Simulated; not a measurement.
## Ti2CO2/Ti2CO2 (MXene bilayer): the gap up the ladder of methods

Aim: the gap of Ti2CO2/Ti2CO2 (MXene bilayer) at several levels of theory on one structure, with the time that each takes.

Calculated with an electronic-structure code; density functionals, hybrids and G0W0, plane waves, PAW.

## 1. Set-up

The cell holds 10 atoms: 2 C, 4 Ti and 4 O. Cell: a = 2.985 Å, b = 2.985 Å, c = 45.500 Å, α = 90.0°, β = 90.0°, γ = 120.0°. Regions: layer 1 (Ti2CO2), 5 atoms (1 C, 2 Ti and 2 O); layer 2 (Ti2CO2), 5 atoms (1 C, 2 Ti and 2 O). Vacuum lies along c.

Structure file:

```cif
data_structure
_symmetry_space_group_name_H-M 'P 1'
_symmetry_Int_Tables_number 1
_cell_length_a 2.9853
_cell_length_b 2.9853
_cell_length_c 45.5000
_cell_angle_alpha 90.000
_cell_angle_beta 90.000
_cell_angle_gamma 120.000
_cell_volume 351.17
loop_
_atom_site_label
_atom_site_type_symbol
_atom_site_fract_x
_atom_site_fract_y
_atom_site_fract_z
_atom_site_occupancy
C1 C 0.00000 0.00000 0.42597 1
Ti2 Ti 0.33333 0.66667 0.45438 1
Ti3 Ti 0.66667 0.33333 0.39759 1
O4 O 0.66667 0.33333 0.47407 1
O5 O 0.33333 0.66667 0.37763 1
C6 C 0.66667 0.33333 0.57402 1
Ti7 Ti 0.33333 0.66667 0.60240 1
Ti8 Ti 0.00000 0.00000 0.54566 1
O9 O 0.00000 0.00000 0.62237 1
O10 O 0.33333 0.66667 0.52583 1
```

The structure was relaxed with PBEsol-D3(BJ). At the settings of the band run the largest force is still 0.10 eV/Å. The runs that relaxed it are not among those shown. The Coulomb interaction is cut off across the vacuum.

## 2. PBEsol on the 9×9×1 mesh

The cheap functional maps the bands first; the places of the edges decide which points the dearer methods must see.

This step: DFT, PBEsol, plane waves, PAW; PAW set soft_1.

input.yaml reads:

```yaml
crystal:
  lattice:
    - [2.9853103339, 0.0, 0.0]
    - [-1.4926551669, 2.5853545873, 0.0]
    - [0.0, 0.0, 45.5]
  atoms:
    - { symbol: C, position: [0.0, 0.0, 0.425971892] }
    - { symbol: Ti, position: [0.3333333333, 0.6666666667, 0.4543806362] }
    - { symbol: Ti, position: [0.6666666667, 0.3333333333, 0.3975927658] }
    - { symbol: O, position: [0.6666666667, 0.3333333333, 0.4740695029] }
    - { symbol: O, position: [0.3333333333, 0.6666666667, 0.3776272809] }
    - { symbol: C, position: [0.6666666667, 0.3333333333, 0.5740211048] }
    - { symbol: Ti, position: [0.3333333333, 0.6666666667, 0.6024019226] }
    - { symbol: Ti, position: [0.0, 0.0, 0.5456576763] }
    - { symbol: O, position: [0.0, 0.0, 0.6223727191] }
    - { symbol: O, position: [0.3333333333, 0.6666666667, 0.5258329942] }
  periodic: [true, true, false]
kpoints:
  mp_grid: { grid: [9, 9, 1] }
  band_path:
    path:
      - [0, 0, 0]
      - [0.5, 0, 0]
      - [0.3333333333333, 0.3333333333333, 0]
      - [0, 0, 0]
    npoints: 10
hamiltonian:
  xc: pbesol
  pseudopotentials: { kind: paw, paw: { folder: soft_1 }, xc_functional: pbe }
scf:
  occupations: { method: fermi_dirac, width: 0.02 }
  n_extra_bands: 7
output:
  eigenvalues: true
  forces: true
  stress: true
  write_density: true
  write_potential: true
  elf: true
  volumetric_format: npy
```

Launch:

```
> dft run input.yaml --threads 4 --pin off --max-ram 17510MiB --backend cpu --events-out ev --progress --plain --runs-dir out
```

Numbers of over 12 decimals in the logs are rounded to 6 here.

Output:

```text
scf.n_extra_bands = 7 over 40 filled bands (N_el = 80.0): the run solves 47 bands
Engine: dft, aarch64-unknown-linux-gnu
Pseudopotentials: kind: paw
Pseudopotential: C, paw, valence charge 4, recommended cutoff 420 eV (normal), soft_1/C.paw
Pseudopotential: Ti, paw, valence charge 12, recommended cutoff 420 eV (normal), soft_1/Ti.paw
Pseudopotential: O, paw, valence charge 6, recommended cutoff 420 eV (normal), soft_1/O.paw
Functional definition: PBEsol
  exchange = pbesol_x
  correlation = pbesol_c
Crystal: 10 atoms, lattice volume = 351.173 Å³
Basis set: ecut = 420 eV, 6669 PW (Γ), exchange–correlation on 40×40×640 points (8 copies of the dense FFT grid, shifted against one another)
Bands: 47, of which v1, the nominal top of the filled ones, is band 40 counted from 1 (39 counted from 0)
Symmetry: 6 space group operations
Space group: P3m1 (ITA 156), of the structure as read, at distance tolerance 7.1e-5 Å
k-points: 12 of 81 (time reversal used)
Non-local potential: C, projectors of the file, l = 0: 2, l = 1: 2, l = 2: 1
Non-local potential: Ti, projectors of the file, l = 0: 3, l = 1: 2, l = 2: 3, l = 3: 1
Non-local potential: O, projectors of the file, l = 0: 2, l = 1: 2, l = 2: 1
PAW form: soft (Blöchl's): semilocal exchange-correlation on the pseudo side does not see the compensation charge
PAW frozen core: C, regenerated for the run's functional, and the local potential with it (the file was generated under x = pbe(κ = 0.804, μ = 0.219515), c = pbe(β = 0.066725))
PAW frozen core: Ti, regenerated for the run's functional, and the local potential with it (the file was generated under x = pbe(κ = 0.804, μ = 0.219515), c = pbe(β = 0.066725))
PAW frozen core: O, regenerated for the run's functional, and the local potential with it (the file was generated under x = pbe(κ = 0.804, μ = 0.219515), c = pbe(β = 0.066725))
PAW one-centre angular grid: C, 110 points (default); XC on 64 Gauss nodes
PAW one-centre angular grid: Ti, 590 points (default); XC on 64 Gauss nodes
PAW one-centre angular grid: O, 110 points (default); XC on 64 Gauss nodes
Initial density: superposition of atomic densities (neutral atoms: chi_scale 0, normalization atom)
Initial wavefunctions: pseudopotential atomic-orbital guess
Functional: x = pbesol(κ = 0.804, μ = 0.123457), c = pbesol(β = 0.046)
SCF iter   1: F=—  HF=-12656.600571 eV  |F-HF|=—  |Δ(HF+E_count)|=         —  Δρ=1.16e-1  dr2=5.61e1  ethr=3.10e-3  ⟨swp⟩=9.6  Hψ=3417  notcnv=0
preconditioner: auto → Resta (q_TF=auto, 2.132 Å⁻¹)  ε∞=2.6  [insulator: Δε(μ)=2.719 eV  Ē_g=10.901 eV  σ=0.020 eV  W_gap=1.00  n_scr=30 (ndim 8)  ℏωp=13.7 eV  f_vac=0.684  D(μ)=0.00/eV (n_scr^D=0)  ε∞_Penn≈2.6  vacuum switching on, ρ_ref=8.6e-3 e/Å³]
SCF iter   2: F=—  HF=-12648.340261 eV  |F-HF|=—  |Δ(HF+E_count)|=    8.26e0  Δρ=1.01e-1  dr2=3.70e1  ethr=3.10e-3  ⟨swp⟩=6.8  Hψ=2040  notcnv=0  defer=22
preconditioner: auto → LDOS  [insulator: Δε(μ)=0.049 eV  Ē_g=7.399 eV  σ=0.020 eV  W_gap=0.53  n_scr=30 (ndim 8)  ℏωp=13.7 eV  f_vac=0.687  D(μ)=2.82/eV (n_scr^D=16)  ε∞_Penn≈4.4  β→1.0]
SCF iter   3: F=—  HF=-12643.677240 eV  |F-HF|=—  |Δ(HF+E_count)|=    4.66e0  Δρ=2.21e-2  dr2=2.04e0  ethr=3.10e-3  ⟨swp⟩=4.8  Hψ=1669  notcnv=0  defer=10
SCF iter   4: F=—  HF=-12643.277464 eV  |F-HF|=—  |Δ(HF+E_count)|=   4.00e-1  Δρ=5.81e-3  dr2=1.93e-1  ethr=2.55e-3  ⟨swp⟩=3.9  Hψ=1215  notcnv=0  defer=14
SCF iter   5: F=—  HF=-12643.285431 eV  |F-HF|=—  |Δ(HF+E_count)|=   7.97e-3  Δρ=5.87e-3  dr2=1.58e-1  ethr=2.41e-4  ⟨swp⟩=4.5  Hψ=1497  notcnv=0  defer=17
SCF iter   6: F=—  HF=-12643.261934 eV  |F-HF|=—  |Δ(HF+E_count)|=   2.35e-2  Δρ=2.58e-3  dr2=2.66e-2  ethr=1.98e-4  ⟨swp⟩=3.8  Hψ=1044  notcnv=0  defer=14
SCF iter   7: F=—  HF=-12643.257390 eV  |F-HF|=—  |Δ(HF+E_count)|=   4.54e-3  Δρ=8.40e-4  dr2=4.15e-3  ethr=3.32e-5  ⟨swp⟩=5.0  Hψ=1398  notcnv=0  defer=12
SCF iter   8: F=—  HF=-12643.256762 eV  |F-HF|=—  |Δ(HF+E_count)|=   6.29e-4  Δρ=1.74e-4  dr2=1.23e-4  ethr=5.18e-6  ⟨swp⟩=3.2  Hψ=1132  notcnv=0  defer=12
SCF iter   9: F=—  HF=-12643.256756 eV  |F-HF|=—  |Δ(HF+E_count)|=   5.73e-6  Δρ=8.61e-5  dr2=3.49e-5  ethr=1.54e-7  ⟨swp⟩=3.2  Hψ=1230  notcnv=0  defer=12
SCF iter  10: F=—  HF=-12643.256868 eV  |F-HF|=—  |Δ(HF+E_count)|=   1.12e-4  Δρ=7.07e-5  dr2=3.21e-5  ethr=4.36e-8  ⟨swp⟩=2.8  Hψ=1167  notcnv=0  defer=12
SCF iter  11: F=—  HF=-12643.256864 eV  |F-HF|=—  |Δ(HF+E_count)|=   4.02e-6  Δρ=1.84e-5  dr2=5.39e-6  ethr=4.02e-8  ⟨swp⟩=2.6  Hψ=926  notcnv=0  defer=12
SCF iter  12: F=—  HF=-12643.256864 eV  |F-HF|=—  |Δ(HF+E_count)|=   6.06e-8  Δρ=1.02e-5  dr2=2.71e-6  ethr=6.74e-9  ⟨swp⟩=3.2  Hψ=1201  notcnv=0  defer=12
SCF iter  13: F=—  HF=-12643.256863 eV  |F-HF|=—  |Δ(HF+E_count)|=   3.57e-7  Δρ=6.88e-6  dr2=8.72e-7  ethr=3.38e-9  ⟨swp⟩=2.4  Hψ=800  notcnv=0  defer=12
SCF iter  14: F=—  HF=-12643.256863 eV  |F-HF|=—  |Δ(HF+E_count)|=   2.54e-8  Δρ=3.46e-6  dr2=1.24e-7  ethr=1.09e-9  ⟨swp⟩=2.4  Hψ=737  notcnv=0  defer=12
SCF iter  15: F=-12643.256863 eV  HF=-12643.256863 eV  |F-HF|=3.11e-8  |Δ(HF+E_count)|=   1.98e-7  Δρ=1.67e-6  dr2=1.06e-8  ethr=1.25e-10  ⟨swp⟩=27.8  Hψ=6155  notcnv=0
SCF 1 converged in 15 iterations: F = -12643.256863 eV  dr2 = 1.06e-8
[...]
NSCF: frozen V_eff on 31 k-points
WARN: The output density's exchange-correlation potential varies sharply where the density is thin. Do not read a vacuum level from v_tot or v_xc, or from such a field of the output density. On a cell that repeats whose density bears no net charge and no dipole along the vacuum's axis use v_es (v_loc + v_h of the components); under efield.dipole_correction with no amplitude use v_es + v_field, which holds any externa [...]
SCF converged after 15 iterations
Free energy (F): -12643.256863 eV
Harris-Foulkes:  -12643.256863 eV  (|F-HF|=3.11e-8)
Internal energy: -12643.256437 eV  (E = F + TS)
E sigma→0 (E₀):  -12643.256650 eV
Entropy (-TS):   -0.000427 eV (-0.043 meV/atom)
Fermi energy:    -5.702283 eV
--- Per-component energies (eV) ---
  E_band       = -2071.695646
  E_kinetic    = 1968.107547
  E_local      = -535227.093325  (includes V_loc(G=0)·N_el)
  E_nonlocal   = 496.964393
  E_hartree    = 266313.876358
  E_xc         = -842.948149
  E_vxc        = -1066.076546  (∫ρ·V_xc dr)
  E_paw        = -4881.673732  (= ΣΔE_a)
  E_vpaw       = -871.345661  (= ΣTr[D̂ρ^β])
  E_aug_tail   = 0.002876  (compensation charges beyond the density's cutoff)
  E_ewald      = 259528.766705
  E_core_change = 0.740891  (= ΣΔE_core)
  E_smearing   = -0.000427  (= −TS)
  E_closure    = -0.000000  (closes the sum)
  Σ components = -12643.256863   (vs F -12643.256863, Δ=0.00e0)
--- Forces (eV/Å), atoms counted from 1 ---
  atom   1  C     -0.00000000     0.00000000    -0.01835625
  atom   2  Ti     0.00000000     0.00000000    -0.05616003
  atom   3  Ti    -0.00000000    -0.00000000    -0.09626139
  atom   4  O      0.00000000     0.00000000    -0.00152964
  atom   5  O     -0.00000000     0.00000000    -0.02920037
  atom   6  C     -0.00000000    -0.00000000     0.01820965
  atom   7  Ti    -0.00000000    -0.00000000     0.09615113
  atom   8  Ti     0.00000000     0.00000000     0.05655027
  atom   9  O     -0.00000000    -0.00000000     0.02923562
  atom  10  O      0.00000000     0.00000000     0.00136628
  max |Σ_I F_I| component: 5.26e-6 eV/Å
--- 2D stress c σ (N/m, compression-positive) ---
        4.918528      -0.000000       0.000000
       -0.000000       4.918528       0.000000
        0.000000       0.000000       0.000000
  P = ½ c Tr σ = 4.9185 N/m
--- Band table (eV; the first three rows and the last of 12) ---
  k-point 0: bands = [... 36 lower, -5.8961, -5.8961, -5.7625, -5.7625, -5.2519, -5.2519, -5.1299, -5.1299, ... 3 higher]
  k-point 1: bands = [... 36 lower, -6.9178, -6.6565, -6.6083, -6.4783, -5.0980, -4.9738, -4.6281, -4.5014, ... 3 higher]
  k-point 2: bands = [... 36 lower, -7.2722, -7.1912, -7.1451, -7.0434, -5.2973, -5.1641, -4.4416, -4.3204, ... 3 higher]
  k-point 11: bands = [... 36 lower, -8.8671, -8.8428, -8.7140, -8.6802, -4.6985, -4.5843, -4.2647, -4.2399, ... 3 higher]
```

It took 21 s on 4 threads of Arm Neoverse V1, shared host; peak memory 0.96 GiB.

Reading the cycles: dr2 is the Hartree energy of the density residual (eV), the measure of convergence; HF is the Harris–Foulkes estimate of the energy, which meets the free energy F at convergence.

Numbers from this step:

```yaml
filled_bands: 40
gap: 0.1257 eV
valence_top_at: Γ
conduction_bottom_at: M
least_direct_gap: 0.5107 eV
cell_height: 45.5 Å
thickness_between_outer_atoms: 11.14 Å
ionisation_potential_top_face: 5.703 eV
electron_affinity_top_face: 5.577 eV
```

The gap is indirect, with the least direct gap 0.38 eV higher.

## 3. PBEsol+SOC on the 9×9×1 mesh

The many-body steps leave out spin-orbit coupling, so its effect is taken from a two-component run, with twice the bands.

This step: DFT, PBEsol with spin-orbit coupling, plane waves, PAW; PAW set soft_1.

Edit input.yaml of step 2 so:

```diff
@@ -20,14 +20,13 @@
   band_path:
-    path:
-      - [0, 0, 0]
-      - [0.5, 0, 0]
-      - [0.3333333333333, 0.3333333333333, 0]
-      - [0, 0, 0]
-    npoints: 10
+    path: [[0.0, 0.0, 0.0], [0.5, 0.0, 0.0], [0.3333333333, 0.3333333333, 0.0]]
+    npoints: 1
 hamiltonian:
   xc: pbesol
-  pseudopotentials: { kind: paw, paw: { folder: soft_1 }, xc_functional: pbe }
+  pseudopotentials: { kind: paw_fr, paw: { folder: soft_1 }, xc_functional: pbe }
 scf:
   occupations: { method: fermi_dirac, width: 0.02 }
-  n_extra_bands: 7
+  n_extra_bands: 14
+magnetization:
+  noncollinear: true
+  spin_orbit: true
 output:
```

Output:

```text
[...]
non-collinear run that drives no moment, with spin-orbit: no starting moment large enough to seed its density (crystal.atoms[].spin), no starting occupations that ask for one, no magnetisation constraint and no magnetic field, so the semilocal B_xc is pinned to zero
Crystal: 10 atoms, lattice volume = 351.173 Å³
Basis set: ecut = 420 eV, 6669 PW (Γ), exchange–correlation on 40×40×640 points (8 copies of the dense FFT grid, shifted against one another)
Bands: 94, of which v1, the nominal top of the filled ones, is band 80 counted from 1 (79 counted from 0)
Symmetry: 6 space group operations + 6 with time reversal
[...]
k-points: 12 of 81 (time reversal used)
Projection manifold: j_resolved (fully-relativistic pseudo-atomic orbitals)
[...]
atom   6  C     -0.00000000    -0.00000000     0.01794938
  atom   7  Ti    -0.00000000    -0.00000000     0.09602399
  atom   8  Ti     0.00000000     0.00000000     0.05710187
  atom   9  O     -0.00000000     0.00000000     0.02923455
  atom  10  O      0.00000000     0.00000000     0.00115254
  max |Σ_I F_I| component: 2.95e-5 eV/Å
--- 2D stress c σ (N/m, compression-positive) ---
        4.915525      -0.000000       0.000000
       -0.000000       4.915525       0.000000
        0.000000       0.000000       0.000000
  P = ½ c Tr σ = 4.9155 N/m
--- Band table (eV; the first three rows and the last of 12) ---
  k-point 0: bands = [... 76 lower, -5.7721, -5.7721, -5.7542, -5.7542, -5.2526, -5.2526, -5.2506, -5.2506, ... 10 higher]
  k-point 1: bands = [... 76 lower, -6.6078, -6.6076, -6.4787, -6.4786, -5.0979, -5.0975, -4.9746, -4.9742, ... 10 higher]
  k-point 2: bands = [... 76 lower, -7.1461, -7.1459, -7.0434, -7.0434, -5.2970, -5.2970, -5.1646, -5.1646, ... 10 higher]
  k-point 11: bands = [... 76 lower, -8.7155, -8.7132, -8.6820, -8.6789, -4.6983, -4.6980, -4.5850, -4.5845, ... 10 higher]
[key lines of the parts left out:]
SCF converged after 16 iterations
Magnetization: |M| = 0.0000 μB,  M = (+0.0000, +0.0000, +0.0000) μB
Free energy (F): -12643.532228 eV
Fermi energy:    -5.701555 eV
```

It took 2 min on 4 threads; peak memory 3 GiB; 7.6 min of CPU time.

This step gave:

```
gap                             : 0.1178 eV
valence top at                  : Γ
conduction bottom at            : M
least direct gap                : 0.5017 eV
cell height                     : 45.5 Å
thickness between outer atoms   : 11.14 Å
ionisation potential (top face) : 5.695 eV
electron affinity (top face)    : 5.577 eV
```

The gap stands −0.01 eV against PBEsol.

## 4. HSE06 on the 6×6×1 mesh

The screened hybrid is the usual rung above semilocal functionals: a quarter of exact exchange, cut off beyond a few ångström.

This step: DFT, HSE06, plane waves, PAW; PAW set soft_1.

Edit input.yaml of step 3 so:

```diff
@@ -18,3 +18,3 @@
 kpoints:
-  mp_grid: { grid: [9, 9, 1] }
+  mp_grid: { grid: [6, 6, 1] }
   band_path:
@@ -23,17 +23,8 @@
 hamiltonian:
-  xc: pbesol
-  pseudopotentials: { kind: paw_fr, paw: { folder: soft_1 }, xc_functional: pbe }
+  xc: hse06
+  pseudopotentials: { kind: paw, paw: { folder: soft_1 } }
 scf:
-  occupations: { method: fermi_dirac, width: 0.02 }
-  n_extra_bands: 14
-magnetization:
-  noncollinear: true
-  spin_orbit: true
+  occupations: { method: fixed }
+  n_extra_bands: 7
 output:
   eigenvalues: true
-  forces: true
-  stress: true
-  write_density: true
-  write_potential: true
-  elf: true
-  volumetric_format: npy
```

Output:

```text
[...]
davidson cushion auto → on  (no smearing: the cushion is to keep the highest requested band from converging to the state above it; pin scf.eigensolver.cushion to override)
Crystal: 10 atoms, lattice volume = 351.173 Å³
Basis set: ecut = 420 eV, 6669 PW (Γ)
Bands: 47, of which v1, the nominal top of the filled ones, is band 40 counted from 1 (39 counted from 0)
Symmetry: 6 space group operations
[...]
k-points: 7 of 36 (time reversal used)
[...]
k-point 0: bands = [... 36 lower, -6.4468, -6.4468, -6.2372, -6.2372, -4.9199, -4.9199, -4.7239, -4.7239, ... 3 higher]
  k-point 1: bands = [... 36 lower, -7.7134, -7.5638, -7.4901, -7.3587, -4.8934, -4.6922, -4.0478, -3.8497, ... 3 higher]
  k-point 2: bands = [... 36 lower, -8.6390, -8.4375, -8.2488, -8.0468, -5.2307, -5.0178, -3.6129, -3.5605, ... 3 higher]
  k-point 6: bands = [... 36 lower, -9.9233, -9.9131, -9.7134, -9.6866, -4.2413, -4.0534, -3.7119, -3.6893, ... 3 higher]
  the weakly bound empty levels are not read free of the cell's end (exact_exchange)
[key lines of the parts left out:]
Free energy (F): -12778.345449 eV
Fermi energy:    -6.237154 eV
```

The job ended after 3 min (4 threads; peak memory 5 GiB; 11 min of CPU time).

Numbers from this step:

- gap: 0.8189 eV
- valence top at: Γ
- conduction bottom at: M
- least direct gap: 1.317 eV
- ionisation potential (top face): 6.137 eV
- electron affinity (top face): 5.318 eV

The gap stands +0.69 eV against PBEsol.

[end of part 1 of 2]

[Paths, hosts, dates, memory and timing lines, banners, echoed tables and standing remarks are left out of the program output.]

[Logs are printed without paths, hosts, clocks, repeated set-up lines and the standing remarks that a program may print on its own settings, such as how far it seeks lower states.]

[Runs of the session that timed out or met a known fault of the program may be left out.]

[Cells called generated may have been cut or substituted from an entry of the Crystallography Open Database or the Materials Project.]

[Hosts, paths, dates, database ids (printed as entryN), source tags and the programs' standing remarks are cut or masked in the printed files.]
